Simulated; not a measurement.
# CsSbSe3 (model cell, started as cubic perovskite with Sb in the octahedra): phonon inputs changed

Which inputs matter for the phonons of CsSbSe3 (model cell, started as cubic perovskite with Sb in the octahedra), and which break the run?

Program: an electronic-structure code. Level of theory: DFT PBEsol, scalar-relativistic, plane waves, PAW; PAW set soft_1. Results are calculated unless marked as measured.

The structure was built from a prototype and need not be the compound's stable phase.

## Step 1: The starting structure

Symmetry: Pm-3m, No. 221, cubic system. The conventional cell has a = 5.382 Å, b = 5.382 Å, c = 5.382 Å, α = 90.00°, β = 90.00°, γ = 90.00°. Nearest to Cs lie 12 Se at 3.81 Å. Nearest to Sb lie 6 Se at 2.69 Å. Se has 2 Sb at 2.69 Å and 4 Cs at 3.81 Å nearest. Farther neighbours and most contacts between anions are not listed.

## Step 2: Linear response at the zone centre

The cell comes from relaxations at this level that are not shown. The zone centre comes first: it holds the modes that light can see, as far as symmetry allows. No field response is asked, since the mesh shows no gap.

input.yaml reads:

```yaml
crystal:
  lattice:
    - [5.3818518704, 0.0, 0.0]
    - [0.0, 5.3818518704, 0.0]
    - [0.0, 0.0, 5.3818518704]
  atoms:
    - { symbol: Cs, position: [0.0, 0.0, 0.0] }
    - { symbol: Sb, position: [0.5, 0.5, 0.5] }
    - { symbol: Se, position: [0.5, 0.5, 0.0] }
    - { symbol: Se, position: [0.5, 0.0, 0.5] }
    - { symbol: Se, position: [0.0, 0.5, 0.5] }
kpoints:
  mp_grid: { grid: [8, 8, 8] }
hamiltonian:
  xc: pbesol
  pseudopotentials: { kind: paw, paw: { folder: soft_1 }, xc_functional: pbe }
scf:
  occupations: { method: methfessel_paxton, width: 0.2 }
output:
  eigenvalues: true
phonons:
  method: dfpt
```

The run is started by

```sh
$ dft run input.yaml --threads 8 --pin off --max-ram 16384MiB --backend cpu --events-out ev --progress --plain --runs-dir out
```

Numbers of over 12 decimals in the logs are rounded to 6 here.

The log of the run:

```text
zone centre: on kpoints.mp_grid the ground state, and the responses unless they are solved on pairs of k-points, stand on 125 of the mesh's 512 k-points, reduced under 8 symmetry operations, with k and −k counted as one. Each operation leaves every solved displacement unchanged or reverses it
Engine: dft, aarch64-unknown-linux-gnu
Pseudopotentials: kind: paw
Pseudopotential: Cs, paw, valence charge 9, recommended cutoff 420 eV (normal), soft_1/Cs.paw
Pseudopotential: Sb, paw, valence charge 15, recommended cutoff 420 eV (normal), soft_1/Sb.paw
Pseudopotential: Se, paw, valence charge 16, recommended cutoff 420 eV (normal), soft_1/Se.paw
Functional definition: PBEsol
  exchange = pbesol_x
  correlation = pbesol_c
Crystal: 5 atoms, lattice volume = 155.882 Å³
Basis set: ecut = 420 eV, 2969 PW (Γ), exchange–correlation on 72×72×72 points (8 copies of the dense FFT grid, shifted against one another)
Bands: 44, of which v1, the nominal top of the filled ones, is band 36 counted from 1 (35 counted from 0)
Symmetry: 48 space group operations
k-points: 125 of 512 (irreducible under 8 space group operations)
Non-local potential: Cs, projectors of the file, l = 0: 3, l = 1: 2, l = 2: 2, l = 3: 2
Non-local potential: Sb, projectors of the file, l = 0: 2, l = 1: 2, l = 2: 2, l = 3: 1
Non-local potential: Se, projectors of the file, l = 0: 2, l = 1: 2, l = 2: 3, l = 3: 1
PAW form: soft (Blöchl's): semilocal exchange-correlation on the pseudo side does not see the compensation charge
PAW frozen core: Cs, regenerated for the run's functional, and the local potential with it (the file was generated under x = pbe(κ = 0.804, μ = 0.219515), c = pbe(β = 0.066725))
PAW frozen core: Sb, regenerated for the run's functional, and the local potential with it (the file was generated under x = pbe(κ = 0.804, μ = 0.219515), c = pbe(β = 0.066725))
PAW frozen core: Se, regenerated for the run's functional, and the local potential with it (the file was generated under x = pbe(κ = 0.804, μ = 0.219515), c = pbe(β = 0.066725))
PAW one-centre angular grid: Cs, 194 points (default); XC on 64 Gauss nodes
PAW one-centre angular grid: Sb, 590 points (default); XC on 64 Gauss nodes
PAW one-centre angular grid: Se, 590 points (default); XC on 64 Gauss nodes
Initial density: superposition of atomic densities (chi_scale 0.1, normalization cell, long waves kept (reshape's long-wave potential 0.00 eV rms))
Initial wavefunctions: pseudopotential atomic-orbital guess
Functional: x = pbesol(κ = 0.804, μ = 0.123457), c = pbesol(β = 0.046)
SCF iter   1: F=—  HF=-28269.915616 eV  |F-HF|=—  |Δ(HF+E_count)|=         —  Δρ=3.03e-2  dr2=3.71e0  ethr=3.10e-3  ⟨swp⟩=7.8  Hψ=23403  notcnv=0
preconditioner: auto → LDOS  [metal: Δε(μ)=0.078 eV  Ē_g=9.919 eV  σ=0.200 eV  W_gap=0.32  n_scr=32 (ndim 8)  ℏωp=16.3 eV  f_vac=0.024  D(μ)=3.85/eV (n_scr^D=26)  β→1.0]
SCF iter   2: F=—  HF=-28268.345997 eV  |F-HF|=—  |Δ(HF+E_count)|=    1.57e0  S|Δr|=    0.00e0  Δρ=1.17e-2  dr2=2.23e-1  ethr=3.10e-3  ⟨swp⟩=4.3  Hψ=10280  notcnv=0  defer=237
SCF iter   3: F=—  HF=-28268.293525 eV  |F-HF|=—  |Δ(HF+E_count)|=   5.25e-2  S|Δr|=    0.00e0  Δρ=2.40e-3  dr2=1.18e-2  ethr=3.10e-4  ⟨swp⟩=2.0  Hψ=11364  notcnv=0  defer=244
SCF iter   4: F=—  HF=-28268.286105 eV  |F-HF|=—  |Δ(HF+E_count)|=   7.42e-3  S|Δr|=    0.00e0  Δρ=5.87e-4  dr2=5.97e-4  ethr=1.65e-5  ⟨swp⟩=2.0  Hψ=10200  notcnv=0  defer=244
SCF iter   5: F=—  HF=-28268.286029 eV  |F-HF|=—  |Δ(HF+E_count)|=   7.62e-5  S|Δr|=    0.00e0  Δρ=1.96e-4  dr2=8.80e-5  ethr=8.30e-7  ⟨swp⟩=2.0  Hψ=9754  notcnv=0  defer=244
SCF iter   6: F=—  HF=-28268.286059 eV  |F-HF|=—  |Δ(HF+E_count)|=   3.05e-5  S|Δr|=    0.00e0  Δρ=6.30e-5  dr2=7.54e-6  ethr=1.22e-7  ⟨swp⟩=3.0  Hψ=10859  notcnv=0  defer=244
SCF iter   7: F=—  HF=-28268.286064 eV  |F-HF|=—  |Δ(HF+E_count)|=   4.15e-6  S|Δr|=    0.00e0  Δρ=1.23e-5  dr2=2.69e-7  ethr=1.05e-8  ⟨swp⟩=2.0  Hψ=7879  notcnv=0  defer=244
SCF iter   8: F=—  HF=-28268.286063 eV  |F-HF|=—  |Δ(HF+E_count)|=   4.75e-7  S|Δr|=    0.00e0  Δρ=1.78e-6  dr2=3.64e-9  ethr=3.74e-10  ⟨swp⟩=2.3  Hψ=9468  notcnv=0  defer=244
SCF iter   9: F=—  HF=-28268.286063 eV  |F-HF|=—  |Δ(HF+E_count)|=   2.16e-9  S|Δr|=    0.00e0  Δρ=3.41e-7  dr2=1.46e-10  ethr=5.05e-12  ⟨swp⟩=2.0  Hψ=9150  notcnv=0  defer=244
SCF iter  10: F=-28268.286063 eV  HF=-28268.286063 eV  |F-HF|=1.46e-11  |Δ(HF+E_count)|=  2.04e-10  S|Δr|=    0.00e0  Δρ=4.80e-8  dr2=4.16e-12  ethr=1.00e-12  ⟨swp⟩=14.8  Hψ=33448  notcnv=0
SCF 1 converged in 10 iterations: F = -28268.286063 eV  dr2 = 4.16e-12
  greatest PAW one-centre occupation: 1.000 electrons in one spin orbital (limit 2), on the Se atom at site 4 (counted from 0), in its partial waves of l = 2
DFPT response loops at Γ: preconditioner auto → Kerker (q_TF=auto, 2.399 Å⁻¹) (partly filled bands, converged f_vac=0.038); β = 1.00, the filter's whole step (`scf.mixing.beta` (0.50) is not read by the response loops under this deck's `scf.mixing.preconditioner`; to damp them name `kerker` or `kerker_dos`, under which they read `scf.mixing.beta`, and type it under 1.00, their step now; both keys bind the ground state too); Broyden in place of MSR1
SCF converged after 10 iterations
Stability not checked: this state was not tested for a lower state beside it, because cold or Methfessel-Paxton smearing, or corrected tetrahedra, fill the levels in a way that the test cannot read (fill_not_monotonic; see scf.lower_state_search)
Free energy (F): -28268.286063 eV
Harris-Foulkes:  -28268.286063 eV  (|F-HF|=1.46e-11)
Internal energy: -28268.291537 eV  (E = F + TS)
E sigma→0 (E₀):  -28268.287432 eV
Entropy (-TS):   0.005474 eV (1.095 meV/atom)
Fermi energy:    6.202069 eV
--- Per-component energies (eV) ---
  E_band       = -1450.853443
  E_kinetic    = 638.511276
  E_local      = -11211.535632  (includes V_loc(G=0)·N_el)
  E_nonlocal   = -642.268341
  E_hartree    = 5598.393738
  E_xc         = -529.254816
  E_vxc        = -498.309736  (∫ρ·V_xc dr)
  E_paw        = -15704.248959  (= ΣΔE_a)
  E_vpaw       = -934.037462  (= ΣTr[D̂ρ^β])
  E_aug_tail   = -0.001098  (compensation charges beyond the density's cutoff)
  E_ewald      = -6421.389080
  E_core_change = 3.501375  (= ΣΔE_core)
  E_smearing   = 0.005474  (= −TS)
  E_closure    = -0.000000  (closes the sum)
  Σ components = -28268.286063   (vs F -28268.286063, Δ=0.00e0)
--- Band table (eV; the first three rows and the last of 125) ---
  k-point 0: bands = [... 32 lower, 5.5994, 5.5994, 5.9322, 5.9322, 5.9322, 10.5422, 10.6744, 10.6744, ... 4 higher]
  k-point 1: bands = [... 32 lower, 5.5354, 5.5354, 5.8304, 5.8718, 5.8718, 10.8108, 10.8250, 10.9024, ... 4 higher]
  k-point 2: bands = [... 32 lower, 5.3849, 5.3849, 5.6739, 5.7411, 5.7411, 10.9344, 11.1713, 11.3238, ... 4 higher]
  k-point 124: bands = [... 32 lower, 5.1016, 6.6811, 6.6811, 6.6811, 6.9566, 6.9566, 6.9566, 8.8366, ... 4 higher]
--- Phonons (Γ-DFPT): 4 representative perturbations + reference, on 125 of 512 k-points (Σ response iterations 12) ---
  k mesh reduced under 8 symmetry operations, with k and −k counted as one. Each operation leaves every solved displacement unchanged or reverses it
  ASR residual: 1.882e-4 → 0.000e0 eV/Å²; symmetrization residual: 2.093e-5 eV/Å²
  ASR residual per site (eV/Å²): 5.55e-5 9.13e-5 1.88e-4 1.88e-4 1.88e-4
  Γ frequencies (cm⁻¹): -65.66 -65.66 -65.66 0.00 0.00 0.00 17.45 17.45 17.45 65.69 65.69 65.69 96.85 96.85 96.85
  non-analytic LO–TO correction: not included (Born effective charges unavailable; polar crystals: no LO–TO splitting at Γ)
```

Wall time 54 s (8 threads of Arm Neoverse V2, shared host); peak memory 3 GiB.

Numbers from this step:

| Property | Result |
| --- | --- |
| volume per atom | 31.18 Å³ |
| gap on the k-mesh | 0 eV |
| sum-rule residual before enforcement | 1.88e-4 eV/Å² |
| point group | m-3m |
| highest optical mode at the zone centre (no LO-TO term) | 96.85 cm⁻¹ |
| lowest optical zone-centre mode | -65.66 cm⁻¹ |

Patterns of degenerate modes are one choice out of their space. Modes at Γ, with each element's share of the kinetic energy (negative means imaginary):

```tsv
mode	frequency (cm⁻¹)	symmetry	Cs %	Sb %	Se %
1	-65.7	T1u	3	50	46
2	-65.7	T1u	3	50	46
3	-65.7	T1u	3	50	46
4	0.0	acoustic	27	25	48
5	0.0	acoustic	27	25	48
6	0.0	acoustic	27	25	48
7	17.4	T2u	0	0	100
8	17.4	T2u	0	0	100
9	17.4	T2u	0	0	100
10	65.7	T1u	69	1	30
11	65.7	T1u	69	1	30
12	65.7	T1u	69	1	30
13	96.8	T1u	1	24	75
14	96.8	T1u	1	24	75
15	96.8	T1u	1	24	75
```

Displacements in mode 3 (-65.7 cm⁻¹), the largest set to 1:
```
Cs1  0.00 -0.25 -0.21
Sb2  0.00  1.00  0.82
Se3  0.00 -0.78  0.37
Se4  0.00  0.45 -0.64
Se5  0.00 -0.78 -0.64
```

Displacements in mode 15 (96.8 cm⁻¹), the largest set to 1:
```
Cs1  0.00  0.03  0.08
Sb2  0.00 -0.22 -0.47
Se3  0.00 -0.09  1.00
Se4  0.00  0.46 -0.20
Se5  0.00 -0.09 -0.20
```

Before it was imposed, the acoustic sum rule was missed by 1.9e-4 eV/Å². Small misses are needed for a sound result but don't prove that mesh and cutoff are converged. The lowest optical mode is imaginary, 65.7i cm⁻¹, so the energy falls along it.

## Step 3: Phonons on a q mesh

Stability and thermal properties need the whole zone. Linear response on a 2×2×2 q mesh gives force constants as far as a supercell of that size would.

Changes to input.yaml since step 2:

```diff
@@ -22 +22,8 @@
   method: dfpt
+  qmesh: [2, 2, 2]
+  temperatures: { t_max: 1000, t_step: 50 }
+  qpath:
+    path:
+      - [[0.0, 0.0, 0.0], [0.0, 0.5, 0.0], [0.5, 0.5, 0.0], [0.0, 0.0, 0.0], [0.5, 0.5, 0.5], [0.0, 0.5, 0.0]]
+      - [[0.5, 0.5, 0.5], [0.5, 0.5, 0.0]]
+    npoints: 10
```

The log of the run:

```text
[...]
Crystal: 5 atoms, lattice volume = 155.882 Å³
Basis set: ecut = 420 eV, 2969 PW (Γ), exchange–correlation on 72×72×72 points (8 copies of the dense FFT grid, shifted against one another)
Bands: 44, of which v1, the nominal top of the filled ones, is band 36 counted from 1 (35 counted from 0)
Symmetry: 48 space group operations
k-points: 35 of 512
[...]
SCF iter   1: F=—  HF=-28269.915602 eV  |F-HF|=—  |Δ(HF+E_count)|=         —  Δρ=3.03e-2  dr2=3.71e0  ethr=3.10e-3  ⟨swp⟩=8.1  Hψ=6602  notcnv=0
[...]
SCF iter  10: F=-28268.286063 eV  HF=-28268.286063 eV  |F-HF|=1.82e-11  |Δ(HF+E_count)|=  2.07e-10  S|Δr|=    0.00e0  Δρ=4.81e-8  dr2=4.17e-12  ethr=1.00e-12  ⟨swp⟩=14.7  Hψ=9280  notcnv=0
SCF 1 converged in 10 iterations: F = -28268.286063 eV  dr2 = 4.17e-12
[...]
iter 1 solved again at ethr=1.91e-7 eV; its pass at ethr=3.10e-3 eV (dr2=1.38e-4 eV) is discarded
SCF iter   1: F=—  HF=-28268.286065 eV  |F-HF|=—  |Δ(HF+E_count)|=         —  Δρ=4.18e-7  dr2=2.42e-10  ethr=1.91e-7  ⟨swp⟩=3.3  Hψ=10367  notcnv=0
eigensolver tolerance schedule: the retry pair's looser diagonalisation over-reported the residual by 568886.87 of it (diagonalisation noise at an unbounded share of the residual, at the tolerance the schedule requests for it); recorded, not acted on — ethr = c·dr2/N_el stays at c = 1.0e-1
[...]
SCF iter   2: F=—  HF=-28268.286063 eV  |F-HF|=—  |Δ(HF+E_count)|=   1.97e-6  S|Δr|=    0.00e0  Δρ=4.18e-7  dr2=2.62e-10  ethr=1.00e-12  ⟨swp⟩=4.2  Hψ=4632  notcnv=0
[...]
SCF iter   5: F=-28268.286063 eV  HF=-28268.286063 eV  |F-HF|=1.46e-11  |Δ(HF+E_count)|=    0.00e0  S|Δr|=    0.00e0  Δρ=7.08e-8  dr2=6.47e-12  ethr=1.00e-12  ⟨swp⟩=3.5  Hψ=4830  notcnv=0
SCF 2 converged in 5 iterations: F = -28268.286063 eV  dr2 = 6.47e-12
phonons: the bands overlap, so this run is a metal and interpolates without the dipole-dipole term. If the crystal is really an insulator or semiconductor, its LO-TO splitting is missing
NSCF: frozen V_eff on 35 k-points
[...]
DFPT response loops at q = (0, 0, 0) (fractional): preconditioner auto → Kerker (q_TF=auto, 2.399 Å⁻¹) (partly filled bands, converged f_vac=0.038); β = 1.00, the filter's whole step (`scf.mixing.beta` (0.50) is not read by the response loops under this deck's `scf.mixing.preconditioner`; to damp them name `kerker` or `kerker_dos`, under which they read `scf.mixing.beta`, and type it under 1.00, their step now; both keys bind the ground state too); Broyden in place of MSR1
[...]
SCF converged after 10 iterations
[...]
Free energy (F): -28268.286063 eV
[...]
Internal energy: -28268.291537 eV  (E = F + TS)
E sigma→0 (E₀):  -28268.287432 eV
Entropy (-TS):   0.005474 eV (1.095 meV/atom)
Fermi energy:    6.202069 eV
[...]
--- Band table (eV; the first three rows and the last of 35) ---
  k-point 0: bands = [... 32 lower, 5.5994, 5.5994, 5.9322, 5.9322, 5.9322, 10.5422, 10.6744, 10.6744, ... 4 higher]
  k-point 1: bands = [... 32 lower, 5.5354, 5.5354, 5.8304, 5.8718, 5.8718, 10.8108, 10.8250, 10.9024, ... 4 higher]
  k-point 2: bands = [... 32 lower, 5.3849, 5.3849, 5.6739, 5.7411, 5.7411, 10.9344, 11.1713, 11.3238, ... 4 higher]
  k-point 34: bands = [... 32 lower, 5.1016, 6.6811, 6.6811, 6.6811, 6.9566, 6.9566, 6.9566, 8.8366, ... 4 higher]
--- Phonons (Γ-DFPT): 4 representative perturbations + reference (Σ response iterations 12) ---
  ASR residual: 2.033e-4 → 0.000e0 eV/Å²; symmetrization residual: 2.284e-5 eV/Å²
  ASR residual per site (eV/Å²): 5.86e-5 9.45e-5 2.03e-4 2.03e-4 2.03e-4
[...]
--- Phonons (arbitrary-q DFPT): 4 irreducible q on the 2×2×2 mesh ---
  q = [0.0000, 0.0000, 0.0000] (star 1, of the zone-centre solve; hermiticity 2.38e-5, symmetrization 4.33e-11): -65.66 -65.66 -65.66 -0.00 0.00 0.00 17.45 17.45 17.45 65.69 65.69 65.69 96.85 96.85 96.85
  q = [0.0000, 0.0000, -0.5000] (star 3, 9 solved perturbations in 975 linear systems a pass and spin channel, the states on 125 of 512 k-point pairs; hermiticity 4.95e-6, symmetrization 1.05e-7): -67.88 -63.39 -49.73 -49.73 -42.90 -42.90 38.82 38.82 54.01 59.13 59.13 106.59 106.59 129.25 142.72
[...]
sum rule: each row above includes the acoustic sum rule's correction from the zone centre's row sums; it moved no ω² by more than (0.84 cm⁻¹)²
  mesh force constants: q→R imaginary residual 5.22e-18; ASR residual 2.033e-4 → 0.000e0 eV/Å²; symmetrization residual 5.329e-15 eV/Å²
  interpolated dispersion: 62 rows × 15 modes
  density of states and harmonic sums: on the 12×12×12 q-mesh, interpolated from the force constants of a 2×2×2 supercell (no non-analytic term)
  largest difference from the sums on the solved wave vectors: F 7.66e-3 eV, S 1.58e-5 and C_V 8.80e-6 eV/K
  zero-point energy: 0.050538 eV/cell   skipped modes (ω ≤ 0): 453, of them read as no rigid motion or as one in doubt: 450 (5.529e0 modes/cell left out, lowest -67.88 cm⁻¹)   left out of the sums: 3.69e-1 of the cell's modes: C_V's classical limit lies that fraction below 3 k_B per atom; for a crystal, a wire or a layer, F and S can be off by more, and a phonons.interpolated_qmesh denser along its periods is the remedy for the sampling
```

Run time: 4.2 min. Hardware: 8 threads; peak memory 2.5 GiB.

This step gave:

```
sum-rule residual before enforcement                    : 2.03e-4 eV/Å²
lowest frequency on the path                            : -67.88 cm⁻¹
highest frequency on the path or at a solved wavevector : 165.5 cm⁻¹
lowest mode on the q mesh (acoustic modes at Γ apart)   : -67.88 cm⁻¹
```

Frequencies (cm⁻¹) solved at each irreducible wavevector; negative means imaginary. Frequencies by wavevector, by row:

```tsv
q in reciprocal lattice units	star	mode 1	mode 2	mode 3	mode 4	mode 13	mode 14	mode 15
0 0 0	1	-65.7	-65.7	-65.7	0	96.8	96.8	96.8
0 0 -0.5	3	-67.9	-63.4	-49.7	-49.7	106.6	129.2	142.7
0 -0.5 -0.5	3	-65.4	-65.4	-34.5	-34.4	131.5	134.3	152.7
-0.5 -0.5 -0.5	1	-57.5	-57.5	-57.5	33.6	134.1	134.1	165.5
```

Symmetry leaves 4 wavevectors to solve. The lowest mode among them, the acoustic zeros apart, lies at q = (0, 0, -0.5) and is imaginary, 67.9i cm⁻¹, so the energy falls along it.

## Step 4: Test: Raman by displacements

The change under test: Raman by displacements. Against the base run the input also has a cap on SCF iterations.

This step: DFT PBEsol, scalar-relativistic, plane waves, PAW.

input.yaml, the sections that differ from step 3:

```yaml
scf:
  occupations: { method: methfessel_paxton, width: 0.2 }
  max_iter: 90
phonons:
  method: fd
  supercell: [1, 1, 1]
  raman: true
# crystal, kpoints, hamiltonian, output: as in step 3
```

The log of the run:

```text
Error: invalid value for `phonons.raman`: set with method: fd — Raman tensors are formed of the response to a field inside a basis, which finite displacements do not solve; remove raman or use method: dfpt
```

The job ended after 0.02 s (8 threads; peak memory 0.031 GiB).

The input was rejected at the start.

The program's message: “Error: invalid value for `phonons.raman`: set with method: fd — Raman tensors are formed of the response to a field inside a basis, which finite displacements do not solve; remove raman or use method: …”

The fault put into the input: Raman tensors asked of finite displacements.

(Continued in part 2 of 2.)

[Logs are printed without paths, hosts, clocks, repeated set-up lines and the standing remarks that a program may print on its own settings, such as how far it seeks lower states.]

[Hosts, paths, dates, database ids (printed as entryN), source tags and the programs' standing remarks are cut or masked in the printed files.]
